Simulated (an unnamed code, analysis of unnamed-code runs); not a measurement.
## AlAs (F-43m):C_As (−1), core-level shifts

Aim: core-level binding energies of the atoms next to C_As in AlAs (F-43m), against far atoms. Model: a cell of 64 host atoms with 1 As taken out and 1 C put in, relaxed beforehand.

Method: plane-wave PAW DFT, PBE; single point of a charged defect supercell with a full core hole on one atom, in the unnamed code.

### Step 1. The starting structure

The cell holds 64 atoms: 32 Al, 31 As and 1 C. Its edges and angles: a = 11.456 Å, b = 11.456 Å, c = 11.456 Å, α = 90.0°, β = 90.0°, γ = 90.0°. It derives from AlAs (space group F-43m). Nearest the centre at fractional (0.375, 0.375, 0.375): C8 at 0.00 Å, Al34 at 2.04 Å, Al57 at 2.04 Å, Al12 at 2.04 Å, Al19 at 2.04 Å, As37 at 3.95 Å, As38 at 3.95 Å, As46 at 3.95 Å. The cell carries charge −1.

The cell's shortest repeat is 11.5 Å.

### Step 2. A core hole on one atom

The cell is charged (−1), so each hole is a run of its own, at one more unit of charge.

core.qm1.As_a/input.yaml

```yaml
crystal:
  lattice:
    - [11.45576723, 0.0, 0.0]
    - [0.0, 0.0, -11.45576723]
    - [0.0, 11.45576723, 0.0]
  atoms:
    - { symbol: Al, position: [-7.29858e-05, 0.00031088993, 0.00028092807] }
    - { symbol: Al, position: [0.00192445106, 0.25029623775, 0.25024417126] }
    - { symbol: Al, position: [0.24990227163, 0.00231711097, 0.25026394891] }
    - { symbol: Al, position: [0.24991661369, 0.25029872373, 0.00227259666] }
    - { symbol: As, position: [0.13091605862, 0.13131409966, 0.37670236675] }
    - { symbol: As, position: [0.13091950881, 0.37674140339, 0.13125394292] }
    - { symbol: As, position: [0.37635276627, 0.13129648961, 0.13126077872] }
    - { symbol: C, position: [0.37471663448, 0.37512081512, 0.3750652407] }
    - { symbol: Al, position: [0.00269633479, 0.00307548877, 0.49903061218] }
    - { symbol: Al, position: [0.00268486135, 0.25114567484, 0.74711693528] }
    - { symbol: Al, position: [0.25076643427, 0.00307788402, 0.74710848471] }
    - { symbol: Al, position: [0.27183837516, 0.27223862354, 0.47795605744] }
    - { symbol: As, position: [0.12531680949, 0.12569647329, 0.87491548256] }
    - { symbol: As, position: [0.13091894533, 0.3734828703, 0.61888951458] }
    - { symbol: As, position: [0.37309509929, 0.13131435893, 0.61887372266] }
    - { symbol: As, position: [0.37473368985, 0.37511721278, 0.87507534336] }
    - { symbol: Al, position: [0.0026869245, 0.4990668127, 0.00303065987] }
    - { symbol: Al, position: [0.00268067876, 0.74715091437, 0.25112971606] }
    - { symbol: Al, position: [0.27184197925, 0.47799538048, 0.2721720405] }
    - { symbol: Al, position: [0.25076220157, 0.7471548481, 0.00303583023] }
    - { symbol: As, position: [0.1309248209, 0.61891685407, 0.37344711854] }
    - { symbol: As, position: [0.12530758049, 0.87494578516, 0.12567279982] }
    - { symbol: As, position: [0.3730958159, 0.61892318356, 0.13126476645] }
    - { symbol: As, position: [0.37473376468, 0.87511801748, 0.37507138193] }
    - { symbol: Al, position: [0.00193311985, 0.49992914697, 0.49989871398] }
    - { symbol: Al, position: [-7.468546e-05, 0.74991800877, 0.74987229335] }
    - { symbol: Al, position: [0.24991291087, 0.49993413763, 0.74787823131] }
    - { symbol: Al, position: [0.24992588967, 0.74791294421, 0.49988978049] }
    - { symbol: As, position: [0.1253091339, 0.62453068906, 0.87523761413] }
    - { symbol: As, position: [0.12532216748, 0.8752729332, 0.62448312819] }
    - { symbol: As, position: [0.37635931828, 0.61891626428, 0.61888493476] }
    - { symbol: As, position: [0.37472395546, 0.87511440648, 0.87508079709] }
    - { symbol: Al, position: [0.49869608858, 0.00307085402, 0.00303612598] }
    - { symbol: Al, position: [0.47758977754, 0.27222191007, 0.27218304685] }
    - { symbol: Al, position: [0.7467639905, 0.00307732967, 0.25112315918] }
    - { symbol: Al, position: [0.74676036499, 0.25116385968, 0.00303564616] }
    - { symbol: As, position: [0.6185283812, 0.13131207889, 0.37344506709] }
    - { symbol: As, position: [0.61852753152, 0.37347808598, 0.13127597418] }
    - { symbol: As, position: [0.87455531523, 0.12569997503, 0.12565690841] }
    - { symbol: As, position: [0.87473234429, 0.37511980352, 0.37507047329] }
    - { symbol: Al, position: [0.49954849392, 0.00231416749, 0.49989858193] }
    - { symbol: Al, position: [0.49954458467, 0.25030648152, 0.74786260029] }
    - { symbol: Al, position: [0.74952635415, 0.00031980094, 0.7498805938] }
    - { symbol: Al, position: [0.74753243041, 0.25029921511, 0.49988863918] }
    - { symbol: As, position: [0.62413582956, 0.12570908136, 0.87523597679] }
    - { symbol: As, position: [0.61854061568, 0.37674678191, 0.61887457923] }
    - { symbol: As, position: [0.87489170626, 0.12569554916, 0.62448449784] }
    - { symbol: As, position: [0.87472576513, 0.37511365491, 0.87507025934] }
    - { symbol: Al, position: [0.49955043582, 0.49992633305, 0.00228295636] }
    - { symbol: Al, position: [0.49954818422, 0.74791556231, 0.25025241066] }
    - { symbol: Al, position: [0.74751955046, 0.49993250799, 0.25025523938] }
    - { symbol: Al, position: [0.74954141872, 0.74991440737, 0.00027168847] }
    - { symbol: As, position: [0.61852654092, 0.6189250627, 0.37670519636] }
    - { symbol: As, position: [0.62415269293, 0.87527566424, 0.12565906381] }
    - { symbol: As, position: [0.87489494359, 0.62452308041, 0.12566259716] }
    - { symbol: As, position: [0.87472236716, 0.87511452835, 0.37508339234] }
    - { symbol: Al, position: [0.47760767768, 0.47799131201, 0.47795518284] }
    - { symbol: Al, position: [0.49868142351, 0.74714450716, 0.74712220736] }
    - { symbol: Al, position: [0.74676620061, 0.49907764786, 0.74711071813] }
    - { symbol: Al, position: [0.74675433932, 0.74715688422, 0.49903537933] }
    - { symbol: As, position: [0.62414493183, 0.62452572678, 0.87491770316] }
    - { symbol: As, position: [0.62413582711, 0.87494926987, 0.62450275734] }
    - { symbol: As, position: [0.87456212268, 0.62453191882, 0.62448349378] }
    - { symbol: As_a, position: [0.87473317344, 0.87511947422, 0.87507259504] }
basis:
  ecutwfc: 420
  xc_grid: 2
hamiltonian:
  xc: pbe
  pseudopotentials: { kind: paw, core_hole: { As_a: "2p" } }
kpoints:
  mp_grid: { grid: [1, 1, 1] }
magnetization:
  spin_polarized: true
  initial_magnetization: 0
  spin_locking: { lock_magnetization: hard }
scf:
  occupations: { method: fermi_dirac, width: 0.01 }
  max_iter: 60
output: {}
```

Launch:

```
$ dft run input.yaml --threads 8 --pin off --max-ram 14131MiB --backend cpu --events-out ev --progress --plain --runs-dir out
```

Numbers of over 12 decimals in the logs are rounded to 6 here.

Log:

```text
[... repeated set-up lines and file paths are left out, and long positions are rounded to six places ...]
Warning: at least one further symmetry operation maps every atom of the structure, as the run holds it, onto an atom to within 2.47e-5 (fractional), and is not used: no operation is sought that the atoms, as the run holds them, miss by more than 2.00e-5, [...]
Engine: dft, aarch64-unknown-linux-gnu
Pseudopotentials: kind: paw
Pseudopotential: Al, paw, valence charge 3, recommended cutoff 420 eV (normal), Al.paw
Pseudopotential: As, paw, valence charge 15, recommended cutoff 420 eV (normal), As.paw
Pseudopotential: C, paw, valence charge 4, recommended cutoff 420 eV (normal), C.paw
Pseudopotential: As_a, paw, valence charge 16, recommended cutoff 420 eV (normal), As.paw, 2p core hole on 1 atom (core spin parallel to the valence's): core energy change +1776.312088 eV an atom, in the total energy; scattering error 0.003 eV; [...]
Several datasets of one element share the cell: As, As_a
Functional definition: PBE
  parameter kappa = 0.804
  parameter beta = 0.066725
  exchange = pbe_x(kappa = kappa, mu = beta*pi^2/3)
  correlation = pbe_c(beta = beta)
Crystal: 64 atoms, lattice volume = 1503.393 Å³
Basis set: ecut = 420 eV, 29423 PW (Γ), exchange–correlation on 160×160×160 points (8 copies of the dense FFT grid, shifted against one another)
Bands: 347, of which v1, the nominal top of the filled ones, is band 283 counted from 1 (282 counted from 0)
Symmetry: 1 space group operations
Space group: P1 (ITA 1), of the structure as read, at distance tolerance 1.1e-4 Å
k-points: 1
Non-local potential: Al, projectors of the file, l = 0: 2, l = 1: 2, l = 2: 1
Non-local potential: As, projectors of the file, l = 0: 2, l = 1: 2, l = 2: 3, l = 3: 1
Non-local potential: C, projectors of the file, l = 0: 2, l = 1: 2, l = 2: 1
Non-local potential: As_a, projectors of the file, l = 0: 2, l = 1: 2, l = 2: 3, l = 3: 1
PAW form: soft (Blöchl's): semilocal exchange-correlation on the pseudo side does not see the compensation charge
PAW one-centre angular grid: Al, 110 points (default); XC on 64 Gauss nodes
PAW one-centre angular grid: As, 590 points (default); XC on 64 Gauss nodes
PAW one-centre angular grid: C, 110 points (default); XC on 64 Gauss nodes
PAW one-centre angular grid: As_a, 590 points (default); XC on its mesh's 2695 points in the sphere
Initial density: superposition of atomic densities (chi_scale 0.1, normalization cell, long waves kept (reshape's long-wave potential 0.04 eV rms))
Initial wavefunctions: pseudopotential atomic-orbital guess
Functional: x = pbe(κ = 0.804, μ = 0.219515), c = pbe(β = 0.066725)
SCF iter   1: F=—  HF=-166694.584995 eV  |F-HF|=—  |Δ(HF+E_count)|=         —  Δρ=1.99e-2 (↑1.99e-2 ↓1.99e-2)  dr2=3.31e1  dr2_m=1.21e-10  M=0.000 μB ∫|m|=0.000 μB  β_m=0.30  ethr=3.10e-3  ⟨swp⟩=6.0  Hψ=2676  notcnv=0  defer=36
preconditioner: auto → Resta (q_TF=auto, 2.318 Å⁻¹)  ε∞=4.2  [insulator: Δε(μ)=1.612 eV  Ē_g=8.502 eV  σ=0.010 eV  W_gap=1.00  n_scr=304 (ndim 8)  ℏωp=15.3 eV  f_vac=0.000  D(μ)=0.00/eV (n_scr^D=0)  ε∞_Penn≈4.2]
spin=Collinear: Resta preconditioning applied to the charge; magnetization (m = ρ↑ − ρ↓) channel mixes plain (no charge-response kernel on spin).
SCF iter   2: F=—  HF=-166690.665275 eV  |F-HF|=—  |Δ(HF+E_count)|=    3.92e0  Δρ=1.40e-2 (↑1.40e-2 ↓1.40e-2)  dr2=1.47e1  dr2_m=1.21e-4  M=0.000 μB ∫|m|=0.024 μB  β_m=0.58  ethr=3.10e-3  ⟨swp⟩=2.0  Hψ=1056  notcnv=0  defer=75
SCF iter   3: F=—  HF=-166687.933827 eV  |F-HF|=—  |Δ(HF+E_count)|=    2.73e0  Δρ=3.90e-3 (↑3.90e-3 ↓3.90e-3)  dr2=1.12e0  dr2_m=3.09e-5  M=0.000 μB ∫|m|=0.027 μB  β_m=0.64  ethr=2.60e-3  ⟨swp⟩=3.0  Hψ=844  notcnv=0  defer=85
SCF iter   4: F=—  HF=-166687.894445 eV  |F-HF|=—  |Δ(HF+E_count)|=   3.94e-2  Δρ=9.20e-4 (↑9.17e-4 ↓9.20e-4)  dr2=5.98e-2  dr2_m=1.64e-5  M=0.000 μB ∫|m|=0.027 μB  β_m=0.79  ethr=1.97e-4  ⟨swp⟩=3.0  Hψ=1030  notcnv=0  defer=112
SCF iter   5: F=—  HF=-166687.949784 eV  |F-HF|=—  |Δ(HF+E_count)|=   5.53e-2  Δρ=2.71e-4 (↑2.71e-4 ↓2.71e-4)  dr2=6.48e-3  dr2_m=8.88e-8  M=0.000 μB ∫|m|=0.027 μB  β_m=0.80  ethr=1.06e-5  ⟨swp⟩=4.0  Hψ=1162  notcnv=0  defer=112
SCF iter   6: F=—  HF=-166687.957550 eV  |F-HF|=—  |Δ(HF+E_count)|=   7.77e-3  Δρ=1.15e-4 (↑1.15e-4 ↓1.15e-4)  dr2=1.15e-3  dr2_m=1.19e-7  M=0.000 μB ∫|m|=0.027 μB  β_m=0.80  ethr=1.15e-6  ⟨swp⟩=2.0  Hψ=1154  notcnv=0  defer=112
SCF iter   7: F=—  HF=-166687.958656 eV  |F-HF|=—  |Δ(HF+E_count)|=   1.11e-3  Δρ=3.90e-5 (↑3.90e-5 ↓3.90e-5)  dr2=1.08e-4  dr2_m=2.77e-9  M=0.000 μB ∫|m|=0.027 μB  β_m=0.85  ethr=2.02e-7  ⟨swp⟩=2.0  Hψ=1154  notcnv=0  defer=112
SCF iter   8: F=—  HF=-166687.958763 eV  |F-HF|=—  |Δ(HF+E_count)|=   1.07e-4  Δρ=6.64e-6 (↑6.63e-6 ↓6.64e-6)  dr2=2.88e-6  dr2_m=6.57e-11  M=0.000 μB ∫|m|=0.027 μB  β_m=0.93  ethr=1.90e-8  ⟨swp⟩=2.0  Hψ=838  notcnv=0  defer=112
SCF iter   9: F=—  HF=-166687.958768 eV  |F-HF|=—  |Δ(HF+E_count)|=   4.64e-6  Δρ=1.86e-6 (↑1.86e-6 ↓1.85e-6)  dr2=3.58e-7  dr2_m=6.50e-12  M=0.000 μB ∫|m|=0.027 μB  β_m=0.88  ethr=5.08e-10  ⟨swp⟩=2.0  Hψ=1148  notcnv=0  defer=112
SCF iter  10: F=-166687.958768 eV  HF=-166687.958768 eV  |F-HF|=4.93e-8  |Δ(HF+E_count)|=   2.56e-7  Δρ=7.87e-7 (↑7.87e-7 ↓7.87e-7)  dr2=6.51e-8  dr2_m=2.12e-12  M=0.000 μB ∫|m|=0.027 μB  ethr=1.77e-11  ⟨swp⟩=3.5  Hψ=1839  notcnv=0
SCF 1 converged in 10 iterations: F = -166687.958768 eV  dr2 = 6.51e-8
  greatest PAW one-centre occupation: 1.000 electrons in one spin orbital (limit 2), on the As atom at site 63 (counted from 0), in its partial waves of l = 2
SCF converged after 10 iterations
Stability checked in part: among states of this total moment the steps that led to this state did not find it unstable. No probe was made; neither looks for a lower state of another moment (fixed_total_moment; see scf.lower_state_search)
Magnetization: 0.0000 μB (283.0000 up, 283.0000 down)
Absolute magnetization: 0.0426 μB (∫|ρ↑−ρ↓|, with the PAW one-centre terms)
Spin contamination: 0.0002 ħ² per cell (⟨S²⟩ above its minimum at these occupations)
Per-site moments (μB) at R_I (Å): [(-0.000652143, 1.024721), (-2.933289472425018e-5, 1.022138), (-2.9331435314232128e-5, 1.022115), [... 61 left out ...]
Free energy (F): -166687.958768 eV
Harris-Foulkes:  -166687.958768 eV  (|F-HF|=4.93e-8)
Internal energy: -166687.958768 eV  (E = F + TS)
E sigma→0 (E₀):  -166687.958768 eV
Fermi energy:    6.611376 (↑ 6.610564, ↓ 6.612303) eV
--- Per-component energies (eV) ---
  E_band       = -8616.175264
  E_kinetic    = 4017.737714
  E_local      = -67337.920662  (includes V_loc(G=0)·N_el)
  E_nonlocal   = -20726.806271
  E_hartree    = 35804.103072
  E_xc         = -3771.467227
  E_vxc        = -3441.181729  (∫ρ·V_xc dr)
  E_paw        = -71749.226529  (= ΣΔE_a)
  E_vpaw       = 7263.784531  (= ΣTr[D̂ρ^β])
  E_aug_tail   = 0.000173  (compensation charges beyond the density's cutoff)
  E_ewald      = -44700.691125
  E_core_change = 1776.312088  (= ΣΔE_core)
  E_smearing   = -0.000000  (= −TS)
  E_closure    = 0.000000  (closes the sum)
  Σ components = -166687.958768   (vs F -166687.958768, Δ=0.00e0)
```

Elapsed: 25 s, on 8 threads of Arm Neoverse N1, shared host; peak memory 2.9 GiB; 3.1 min of CPU time.

### Step 3. The other atoms

The same input with the label on another atom. Differences of total energies between atoms of one element are shifts of the binding energy; the hole's own image term cancels, but its interaction with the images of the charged defect depends on where it sits, and is left in.

```
atom  shell  distance (Å)  shift from the farthest atom (eV)  time
Al34     2p          2.04                              -0.05  24 s
Al44     2p          4.72                              -0.14  24 s
Al26     2p          7.44                              +0.00  24 s
As37     2p          3.95                              -0.14  25 s
As40     2p          5.72                              -0.12  25 s
As64     2p          9.92                              +0.00  25 s
```

### Step 4. Results

- shift of Al 2p on Al44, 4.7 Å from the centre: -0.14 eV
- shift of As 2p on As37, 3.9 Å from the centre: -0.14 eV
- shift of As 2p on As40, 5.7 Å from the centre: -0.12 eV
- shift of Al 2p on Al34, 2.0 Å from the centre: -0.05 eV

**Reading.** The largest shift is -0.14 eV, on Al44: the images of the charged defect can move it by tenths of an eV, so its size isn't settled. Total-energy differences hold the final-state screening. The far atom is only some ångströms off, so it stands for the bulk roughly; holes see their images. What this leaves open: sampling at the zone centre alone can move energies of charged and open-shell states by tenths of an eV or more in cells of this size; PBE makes the gap too small and tends to spread out bound carriers.

[Logs are printed without paths, hosts, clocks, repeated set-up lines and the standing remarks that a program may print on its own settings, such as how far it seeks lower states.]

[Hosts, paths, dates, database ids (printed as entryN), source tags and the programs' standing remarks are cut or masked in the printed files.]

[For some hosts the program warned that the k-mesh of the response run may be too coarse for force constants and the static dielectric constant; such warnings are not shown here.]
